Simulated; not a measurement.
**The 1T-SiTe2 monolayer under a gate**

Aim: charge, voltage and capacitance of the 1T-SiTe2 monolayer in a field-effect set-up.

Program: an electronic-structure code. Level of theory: plane-wave DFT, LDA, built-in PAW, in the first sound run; inputs show where later runs differ. Results are calculated unless marked as measured.

## Step 1: The structure

The cell holds 3 atoms: 2 Te and 1 Si. Cell: a = 3.423 Å, b = 3.423 Å, c = 36.421 Å, α = 90.0°, β = 90.0°, γ = 120.0°. Vacuum lies along c.

## Step 2: Relaxing the slab

The starting cell is a guess, so the in-plane lattice and the atoms are relaxed first, with the slab cut off from its images along the normal.

input.yaml

```yaml
crystal:
  lattice:
    - [3.422597, 0.0, 0.0]
    - [-1.7112985, 2.9640559489, 0.0]
    - [0.0, 0.0, 36.4206452122]
  atoms:
    - { symbol: Te, position: [0.6666666667, 0.3333333333, 0.462649684] }
    - { symbol: Si, position: [0.0, 0.0, 0.5] }
    - { symbol: Te, position: [0.3333333333, 0.6666666667, 0.537350316] }
  periodic: [true, true, false]
kpoints:
  mp_grid: { grid: [12, 12, 1] }
hamiltonian:
  xc: lda
scf:
  occupations: { method: fermi_dirac, width: 0.05 }
  convergence: { dr2_threshold: 1.0e-09 }
relax:
  f_tol: 0.004
  max_steps: 90
  cell: {}
output:
  write_potential: true
  write_density: true
  volumetric_format: npy
```

On the command line:

```
dft run input.yaml --threads 4 --pin off --max-ram 6144MiB --backend cpu --events-out ev --progress --plain --runs-dir out
```

Numbers of over 12 decimals in the logs are rounded to 6 here.

Output:

```text
Warning: relax.cell: scf.convergence.dr2_threshold = 1e-9 eV is looser than the 1.85397116186e-10 eV advised for a relaxation that steers and ends on the stress (1e-10 eV for each atom of the cell: 3, times the square of relax.cell.stress_2d_tol = 0.05 N/m over 12.7 Å (the atoms' height at the walk's start and 5 Å past either face), 3.931e-2 GPa, over a crystal's default 0.05). What an SCF threshold leaves in a stress goes as its square root, and in the free energy as the threshold itself, and one threshold admits the most on a small cell: [figures from the program's tests cut] Set scf.convergence.dr2_threshold to 1.85397116186e-10 eV or tighter. [rest of the remark cut]
Engine: dft, aarch64-unknown-linux-gnu
Pseudopotentials: kind: paw
Pseudopotential: Te, paw, valence charge 16, recommended cutoff 420 eV (normal), Te.paw
Pseudopotential: Si, paw, valence charge 4, recommended cutoff 420 eV (normal), Si.paw
Functional definition: SPW92
  exchange = slater_x
  correlation = pw_c
Crystal: 3 atoms, lattice volume = 369.479 Å³
Basis set: ecut = 420 eV, 7201 PW (Γ)
Bands: 22, of which v1, the nominal top of the filled ones, is band 18 counted from 1 (17 counted from 0)
Symmetry: 12 space group operations
Space group: P-3m1 (ITA 164), of the structure as read, at distance tolerance 7.2e-5 Å
k-points: 19 of 144
Non-local potential: Te, projectors of the file, l = 0: 2, l = 1: 2, l = 2: 2, l = 3: 2
Non-local potential: Si, projectors of the file, l = 0: 2, l = 1: 2, l = 2: 2
PAW form: soft (Blöchl's): semilocal exchange-correlation on the pseudo side does not see the compensation charge
PAW frozen core: Te, regenerated for the run's functional, and the local potential with it (the file was generated under x = pbe(κ = 0.804, μ = 0.219515), c = pbe(β = 0.066725))
PAW frozen core: Si, regenerated for the run's functional, and the local potential with it (the file was generated under x = pbe(κ = 0.804, μ = 0.219515), c = pbe(β = 0.066725))
PAW one-centre angular grid: Te, 590 points (default); XC on 64 Gauss nodes
PAW one-centre angular grid: Si, 110 points (default); XC on 64 Gauss nodes
Initial density: superposition of atomic densities (neutral atoms: chi_scale 0, normalization atom), corrected by the library's trained network
Initial wavefunctions: pseudopotential atomic-orbital guess
Functional: x = slater, c = lda
SCF iter   1: F=—  HF=-14260.598663 eV  |F-HF|=—  |Δ(HF+E_count)|=         —  Δρ=2.68e-3  dr2=4.49e-2  ethr=1.77e-3  ⟨swp⟩=16.7  Hψ=3855  notcnv=0
preconditioner: auto → LDOS  [insulator: Δε(μ)=0.366 eV  Ē_g=10.029 eV  σ=0.050 eV  W_gap=0.58  n_scr=20 (ndim 8)  ℏωp=7.7 eV  f_vac=0.803  D(μ)=1.62/eV (n_scr^D=10)  ε∞_Penn≈1.6  β→1.0]
SCF iter   2: F=—  HF=-14260.590812 eV  |F-HF|=—  |Δ(HF+E_count)|=   7.85e-3  Δρ=1.27e-3  dr2=1.58e-2  ethr=1.25e-4  ⟨swp⟩=4.9  Hψ=1331  notcnv=0
SCF iter   3: F=—  HF=-14260.588028 eV  |F-HF|=—  |Δ(HF+E_count)|=   2.78e-3  Δρ=5.64e-4  dr2=2.39e-3  ethr=4.40e-5  ⟨swp⟩=3.3  Hψ=1033  notcnv=0
SCF iter   4: F=—  HF=-14260.587425 eV  |F-HF|=—  |Δ(HF+E_count)|=   6.03e-4  Δρ=8.16e-5  dr2=5.82e-5  ethr=6.65e-6  ⟨swp⟩=3.7  Hψ=1078  notcnv=0
SCF iter   5: F=—  HF=-14260.587438 eV  |F-HF|=—  |Δ(HF+E_count)|=   1.31e-5  Δρ=2.37e-5  dr2=4.31e-6  ethr=1.62e-7  ⟨swp⟩=3.7  Hψ=934  notcnv=0
SCF iter   6: F=—  HF=-14260.587434 eV  |F-HF|=—  |Δ(HF+E_count)|=   3.45e-6  Δρ=6.29e-6  dr2=2.05e-7  ethr=1.20e-8  ⟨swp⟩=3.9  Hψ=1006  notcnv=0
SCF iter   7: F=—  HF=-14260.587389 eV  |F-HF|=—  |Δ(HF+E_count)|=   4.55e-5  Δρ=9.48e-7  dr2=3.50e-9  ethr=5.69e-10  ⟨swp⟩=3.1  Hψ=964  notcnv=0
SCF iter   8: F=-14260.587389 eV  HF=-14260.587389 eV  |F-HF|=2.73e-11  |Δ(HF+E_count)|=   8.84e-9  Δρ=2.40e-7  dr2=2.72e-10  ethr=2.78e-12  ⟨swp⟩=14.3  Hψ=3806  notcnv=0
SCF 1 converged in 8 iterations: F = -14260.587389 eV  dr2 = 2.72e-10
  greatest PAW one-centre occupation: 1.000 electrons in one spin orbital (limit 2), on the Te atom at site 2 (counted from 0), in its partial waves of l = 2
relax step   1: F+E_penalty+E_count = -14260.58738868 eV  Δ(F+E_penalty+E_count) = +0.000e0 eV  max|allowed force component| = 5.662e0 eV/Å  Δτ_max = 0.0000 Å  P = +23.274 N/m  Ω = 369.479 Å³  fix = [c, alpha, beta]  reactions: c +0.000 N/m  (8 SCF iters, accepted)
Crystal: 3 atoms, lattice volume = 377.042 Å³
Basis set: ecut = 420 eV, 7315 PW (Γ)
Initial density: handed on by an earlier stage of this run
Initial wavefunctions: those handed on with the density
iter 1 solved again at ethr=2.91e-4 eV; its pass at ethr=3.10e-3 eV (dr2=1.05e-1 eV) is discarded
SCF iter   1: F=—  HF=-14262.223536 eV  |F-HF|=—  |Δ(HF+E_count)|=         —  Δρ=5.07e-3  dr2=1.07e-1  ethr=2.91e-4  ⟨swp⟩=2.3  Hψ=3901  notcnv=0
preconditioner: auto → LDOS  [metal: Δε(μ)=0.059 eV  Ē_g=9.371 eV  σ=0.050 eV  W_gap=0.28  n_scr=20 (ndim 8)  ℏωp=7.6 eV  f_vac=0.789  D(μ)=1.62/eV (n_scr^D=10)  β→1.0]
SCF iter   2: F=—  HF=-14262.191713 eV  |F-HF|=—  |Δ(HF+E_count)|=   3.18e-2  Δρ=1.63e-3  dr2=1.09e-2  ethr=2.91e-4  ⟨swp⟩=4.6  Hψ=1071  notcnv=0
SCF iter   3: F=—  HF=-14262.190245 eV  |F-HF|=—  |Δ(HF+E_count)|=   1.47e-3  Δρ=9.56e-4  dr2=4.02e-3  ethr=3.04e-5  ⟨swp⟩=3.1  Hψ=1040  notcnv=0
SCF iter   4: F=—  HF=-14262.188858 eV  |F-HF|=—  |Δ(HF+E_count)|=   1.39e-3  Δρ=1.66e-4  dr2=2.03e-4  ethr=1.12e-5  ⟨swp⟩=3.0  Hψ=959  notcnv=0
SCF iter   5: F=—  HF=-14262.188806 eV  |F-HF|=—  |Δ(HF+E_count)|=   5.20e-5  Δρ=4.74e-5  dr2=1.14e-5  ethr=5.64e-7  ⟨swp⟩=3.8  Hψ=980  notcnv=0
SCF iter   6: F=—  HF=-14262.188804 eV  |F-HF|=—  |Δ(HF+E_count)|=   1.51e-6  Δρ=9.63e-6  dr2=3.91e-7  ethr=3.18e-8  ⟨swp⟩=3.4  Hψ=842  notcnv=0
SCF iter   7: F=—  HF=-14262.188761 eV  |F-HF|=—  |Δ(HF+E_count)|=   4.35e-5  Δρ=2.43e-6  dr2=2.91e-8  ethr=1.09e-9  ⟨swp⟩=3.3  Hψ=953  notcnv=0
SCF iter   8: F=-14262.188761 eV  HF=-14262.188761 eV  |F-HF|=7.28e-11  |Δ(HF+E_count)|=   2.48e-8  Δρ=3.58e-7  dr2=6.21e-10  ethr=2.78e-12  ⟨swp⟩=11.4  Hψ=3903  notcnv=0
SCF 2 converged in 8 iterations: F = -14262.188761 eV  dr2 = 6.21e-10
  greatest PAW one-centre occupation: 0.999 electrons in one spin orbital (limit 2), on the Te atom at site 2 (counted from 0), in its partial waves of l = 2
relax step   2: F+E_penalty+E_count = -14262.18876093 eV  Δ(F+E_penalty+E_count) = -1.601e0 eV  max|allowed force component| = 1.632e0 eV/Å  Δτ_max = 0.1950 Å  P = +12.893 N/m  Ω = 377.042 Å³  energy of the carried Pulay correction = -4.534e-4 eV  fix = [c, alpha, beta]  reactions: c +0.000 N/m  (8 SCF iters, accepted)
Crystal: 3 atoms, lattice volume = 414.307 Å³
Basis set: ecut = 420 eV, 7981 PW (Γ)
iter 1 solved again at ethr=3.13e-4 eV; its pass at ethr=3.10e-3 eV (dr2=1.13e-1 eV) is discarded
SCF iter   1: F=—  HF=-14262.759194 eV  |F-HF|=—  |Δ(HF+E_count)|=         —  Δρ=2.46e-3  dr2=1.14e-1  ethr=3.13e-4  ⟨swp⟩=2.3  Hψ=3904  notcnv=0
preconditioner: auto → LDOS  [metal: Δε(μ)=0.064 eV  Ē_g=8.883 eV  σ=0.050 eV  W_gap=0.30  n_scr=20 (ndim 8)  ℏωp=7.3 eV  f_vac=0.791  D(μ)=1.58/eV (n_scr^D=8)  β→1.0]
SCF iter   2: F=—  HF=-14262.737431 eV  |F-HF|=—  |Δ(HF+E_count)|=   2.18e-2  Δρ=1.27e-3  dr2=1.53e-2  ethr=3.13e-4  ⟨swp⟩=5.3  Hψ=1013  notcnv=0
SCF iter   3: F=—  HF=-14262.735222 eV  |F-HF|=—  |Δ(HF+E_count)|=   2.21e-3  Δρ=7.16e-4  dr2=3.68e-3  ethr=4.24e-5  ⟨swp⟩=3.1  Hψ=1027  notcnv=0
SCF iter   4: F=—  HF=-14262.734282 eV  |F-HF|=—  |Δ(HF+E_count)|=   9.40e-4  Δρ=1.37e-4  dr2=1.73e-4  ethr=1.02e-5  ⟨swp⟩=3.2  Hψ=903  notcnv=0
SCF iter   5: F=—  HF=-14262.734273 eV  |F-HF|=—  |Δ(HF+E_count)|=   8.52e-6  Δρ=2.86e-5  dr2=8.10e-6  ethr=4.81e-7  ⟨swp⟩=3.3  Hψ=859  notcnv=0
SCF iter   6: F=—  HF=-14262.734276 eV  |F-HF|=—  |Δ(HF+E_count)|=   2.71e-6  Δρ=3.89e-6  dr2=1.23e-7  ethr=2.25e-8  ⟨swp⟩=3.6  Hψ=973  notcnv=0
SCF iter   7: F=—  HF=-14262.734228 eV  |F-HF|=—  |Δ(HF+E_count)|=   4.77e-5  Δρ=5.04e-7  dr2=1.47e-9  ethr=3.42e-10  ⟨swp⟩=3.5  Hψ=917  notcnv=0
SCF iter   8: F=-14262.734228 eV  HF=-14262.734228 eV  |F-HF|=9.09e-11  |Δ(HF+E_count)|=  3.64e-11  Δρ=1.63e-7  dr2=1.01e-10  ethr=2.78e-12  ⟨swp⟩=13.3  Hψ=3451  notcnv=0
SCF 3 converged in 8 iterations: F = -14262.734228 eV  dr2 = 1.01e-10
relax step   3: F+E_penalty+E_count = -14262.73422833 eV  Δ(F+E_penalty+E_count) = -5.455e-1 eV  max|allowed force component| = 6.907e-1 eV/Å  Δτ_max = 0.0168 Å  P = +3.819 N/m  Ω = 414.307 Å³  energy of the carried Pulay correction = -2.560e-3 eV  fix = [c, alpha, beta]  reactions: c +0.000 N/m  (8 SCF iters, accepted)
[...]
relax step   4: F+E_penalty+E_count = -14262.81743377 eV  Δ(F+E_penalty+E_count) = -8.321e-2 eV  max|allowed force component| = 1.515e-1 eV/Å  Δτ_max = 0.0287 Å  P = +0.925 N/m  Ω = 429.506 Å³  energy of the carried Pulay correction = -3.363e-3 eV  fix = [c, alpha, beta]  reactions: c +0.000 N/m  (8 SCF iters, accepted)
[...]
relax step   5: F+E_penalty+E_count = -14262.82294272 eV  Δ(F+E_penalty+E_count) = -5.509e-3 eV  max|allowed force component| = 1.582e-2 eV/Å  Δτ_max = 0.0073 Å  P = +0.108 N/m  Ω = 434.719 Å³  energy of the carried Pulay correction = -3.631e-3 eV  fix = [c, alpha, beta]  reactions: c +0.000 N/m  (7 SCF iters, accepted)
[...]
relax step   6: F+E_penalty+E_count = -14262.82298727 eV  Δ(F+E_penalty+E_count) = -4.454e-5 eV  max|allowed force component| = 5.067e-4 eV/Å  Δτ_max = 0.0007 Å  P = +0.005 N/m  Ω = 435.430 Å³  energy of the carried Pulay correction = -3.668e-3 eV  fix = [c, alpha, beta]  reactions: c +0.000 N/m  (6 SCF iters, accepted)
Initial wavefunctions: pseudopotential atomic-orbital guess (no wavefunctions were taken with the density)
iter 1 solved again at ethr=8.41e-7 eV; its pass at ethr=3.10e-3 eV (dr2=3.03e-4 eV) is discarded
SCF iter   1: F=—  HF=-14262.825328 eV  |F-HF|=—  |Δ(HF+E_count)|=         —  Δρ=1.89e-4  dr2=6.72e-6  ethr=8.41e-7  ⟨swp⟩=5.2  Hψ=5202  notcnv=0
preconditioner: auto → LDOS  [metal: Δε(μ)=0.025 eV  Ē_g=8.586 eV  σ=0.050 eV  W_gap=0.12  n_scr=20 (ndim 8)  ℏωp=7.1 eV  f_vac=0.788  D(μ)=1.72/eV (n_scr^D=8)  β→1.0]
SCF iter   2: F=—  HF=-14262.826952 eV  |F-HF|=—  |Δ(HF+E_count)|=   1.62e-3  Δρ=1.83e-5  dr2=1.34e-6  ethr=1.87e-8  ⟨swp⟩=3.6  Hψ=935  notcnv=0
SCF iter   3: F=—  HF=-14262.826931 eV  |F-HF|=—  |Δ(HF+E_count)|=   2.14e-5  Δρ=5.78e-6  dr2=9.37e-8  ethr=3.71e-9  ⟨swp⟩=3.0  Hψ=925  notcnv=0
SCF iter   4: F=—  HF=-14262.826939 eV  |F-HF|=—  |Δ(HF+E_count)|=   8.73e-6  Δρ=9.54e-7  dr2=2.28e-9  ethr=2.60e-10  ⟨swp⟩=3.0  Hψ=929  notcnv=0
SCF iter   5: F=—  HF=-14262.826940 eV  |F-HF|=—  |Δ(HF+E_count)|=   7.20e-7  Δρ=4.41e-7  dr2=1.42e-9  ethr=2.78e-12  ⟨swp⟩=17.3  Hψ=3874  notcnv=0
SCF iter   6: F=-14262.826940 eV  HF=-14262.826940 eV  |F-HF|=4.50e-9  |Δ(HF+E_count)|=   7.91e-9  Δρ=6.20e-8  dr2=2.82e-11  ethr=2.78e-12  ⟨swp⟩=9.7  Hψ=2504  notcnv=0
SCF 7 converged in 6 iterations: F = -14262.826940 eV  dr2 = 2.82e-11
relax step   7: F+E_penalty+E_count = -14262.82694011 eV  Δ(F+E_penalty+E_count) = -3.953e-3 eV  max|allowed force component| = 2.795e-4 eV/Å  Δτ_max = 0.0000 Å  P = +0.024 N/m  Ω = 435.430 Å³  fix = [c, alpha, beta]  reactions: c +0.000 N/m  stress off target by 2.35e-2 N/m on what of the cell is left free  SCF on the basis re-selected at this cell (its energy is not comparable with the rows above)  (6 SCF iters)
basis re-selected at this cell: Δ(F+E_penalty+E_count) = -3.953e-3 eV, ΔP = +0.019 N/m vs the last step (what re-selecting the basis moved, of the pressure what is left beyond the Pulay correction that the steps carried, after the strain that the cell walked since its last selection, with what the two solves' SCF thresholds leave and, on support functions, any second-order correction that the steps lacked; it is no measure of the basis error at this ecutwfc). The dense FFT grid was sized anew with the basis: this SCF ran on 25×25×250 points, the steps before it on 24×24×250, so part of this shift can come from that change (see relax.cell in the input reference). [rest of the remark cut]
WARN: The output density's exchange-correlation potential varies sharply where the density is thin. Do not read a vacuum level from v_tot or v_xc, or from such a field of the output density. On a cell that repeats whose density bears no net charge and no dipole along the vacuum's axis use v_es (v_loc + v_h of the components); under efield.dipole_correction with no amplitude use v_es + v_field, which holds any externa [...]
SCF converged after 6 iterations
Free energy (F): -14262.826940 eV
Harris-Foulkes:  -14262.826940 eV  (|F-HF|=4.50e-9)
Internal energy: -14262.814128 eV  (E = F + TS)
E sigma→0 (E₀):  -14262.820534 eV
Entropy (-TS):   -0.012812 eV (-4.271 meV/atom)
Fermi energy:    -4.969287 eV
--- Per-component energies (eV) ---
  E_band       = -997.490467
  E_kinetic    = 406.453145
  E_local      = -73727.309396  (includes V_loc(G=0)·N_el)
  E_nonlocal   = -583.547414
  E_hartree    = 36966.549597
  E_xc         = -303.420601
  E_vxc        = -258.083054  (∫ρ·V_xc dr)
  E_paw        = -9506.069787  (= ΣΔE_a)
  E_vpaw       = -768.102592  (= ΣTr[D̂ρ^β])
  E_aug_tail   = -0.000389  (compensation charges beyond the density's cutoff)
  E_ewald      = 32483.089062
  E_core_change = 1.441653  (= ΣΔE_core)
  E_smearing   = -0.012812  (= −TS)
  E_closure    = -0.000000  (closes the sum)
  Σ components = -14262.826940   (vs F -14262.826940, Δ=0.00e0)
--- Forces (eV/Å), atoms counted from 1 ---
  atom   1  Te     0.00000000     0.00000000    -0.00027953
  atom   2  Si     0.00000000     0.00000000     0.00000000
  atom   3  Te    -0.00000000    -0.00000000     0.00027953
  max |Σ_I F_I| component: 5.78e-19 eV/Å
--- 2D stress c σ (N/m, compression-positive) ---
        0.023540      -0.000000       0.000000
       -0.000000       0.023540      -0.000000
        0.000000      -0.000000       0.000000
  P = ½ c Tr σ = 0.0235 N/m
--- Band table (eV; the first three rows and the last of 19) ---
  k-point 0: bands = [... 14 lower, -5.5150, -5.5150, -4.9210, -4.9210, -3.4977, -1.7742, -1.6138, -1.6138]
  k-point 1: bands = [... 14 lower, -6.5023, -5.9118, -5.4210, -4.7423, -2.9423, -1.9416, -1.5014, -1.1640]
  k-point 2: bands = [... 14 lower, -6.9292, -6.5173, -6.4558, -4.7487, -3.2383, -1.7292, -1.1413, -0.6042]
  k-point 18: bands = [... 14 lower, -9.6890, -9.5296, -6.5272, -6.5272, -4.4249, -0.9533, -0.9533, -0.4064]
  the weakly bound empty levels are not read free of the cell's end (no_gap_told)
--- Relaxed structure (6 steps of the walk, 6 accepted, 1 SCFs on fresh bases) ---
  F+E_penalty+E_count = -14262.82694011 eV   max|allowed force component| = 2.795e-4 eV/Å   (the final SCF, on the basis selected at the relaxed cell)
  cell:  # Å, volume = 435.4295 Å³
    - [3.715522, 0.0, 0]
    - [-1.857761, 3.217736, 0]
    - [0, 0, 36.4206452122]
  atoms:
    - { symbol: Te, position: [0.666667, 0.333333, 0.455825] }
    - { symbol: Si, position: [0, 0, 0.5] }
    - { symbol: Te, position: [0.333333, 0.666667, 0.544175] }
```

Wall time 16 s (4 threads of Arm Neoverse V2, shared host); peak memory 0.7 GiB.

The steps of the relaxation:

```
step  energy less that of the first step (eV)  largest force component (eV/Å)  volume (Å³)
   1                                   0.0000                          5.6618       369.48
   2                                  -1.6014                          1.6316       377.04
   3                                  -2.1468                          0.6907       414.31
   4                                  -2.2300                          0.1515       429.51
   5                                  -2.2356                          0.0158       434.72
   6                                  -2.2356                          0.0005       435.43
  7*                                  -2.2396                          0.0003       435.43
```

Relaxation steps marked * repeat the geometry before them on a plane-wave basis chosen anew for their cell, so energy and pressure can jump there.

Forces are held to the 12 operations that the run works with; a distortion that breaks them can't arise in this run.

```
cell as run  before  after  change
      a (Å)   3.423  3.716  +8.6 %
      b (Å)   3.423  3.716  +8.6 %
```

The atoms that moved most (Å, along periodic axes as changes of fractional coordinates times the final cell, across vacuum about the mean position):

```
atom     dx     dy      dz  length
 Te1  0.000  0.000  -0.249   0.249
 Te3  0.000  0.000   0.249   0.249
```

The relaxed structure:

```xyz
3
Lattice="3.7155 0.0000 0.0000 -1.8578 3.2177 0.0000 0.0000 0.0000 36.4206" Properties=species:S:1:pos:R:3
Te    1.8578    1.0726   16.6014
Si    0.0000    0.0000   18.2103
Te    0.0000    2.1452   19.8192
```

This step gave:

```
energy at zero smearing : -14262.8205 eV
```

The lattice constant a goes from 3.423 to 3.716 Å.

(Continued in part 2 of 4.)

[Logs are printed without paths, hosts, clocks, repeated set-up lines and the standing remarks that a program may print on its own settings, such as how far it seeks lower states.]

[Hosts, paths, dates, database ids (printed as entryN), source tags and the programs' standing remarks are cut or masked in the printed files.]

[Maps of the electrostatic potential energy from the program leave out the sawtooth potential of an applied field or a dipole correction, so their vacuum need not be flat; planar profiles and work functions include it.]
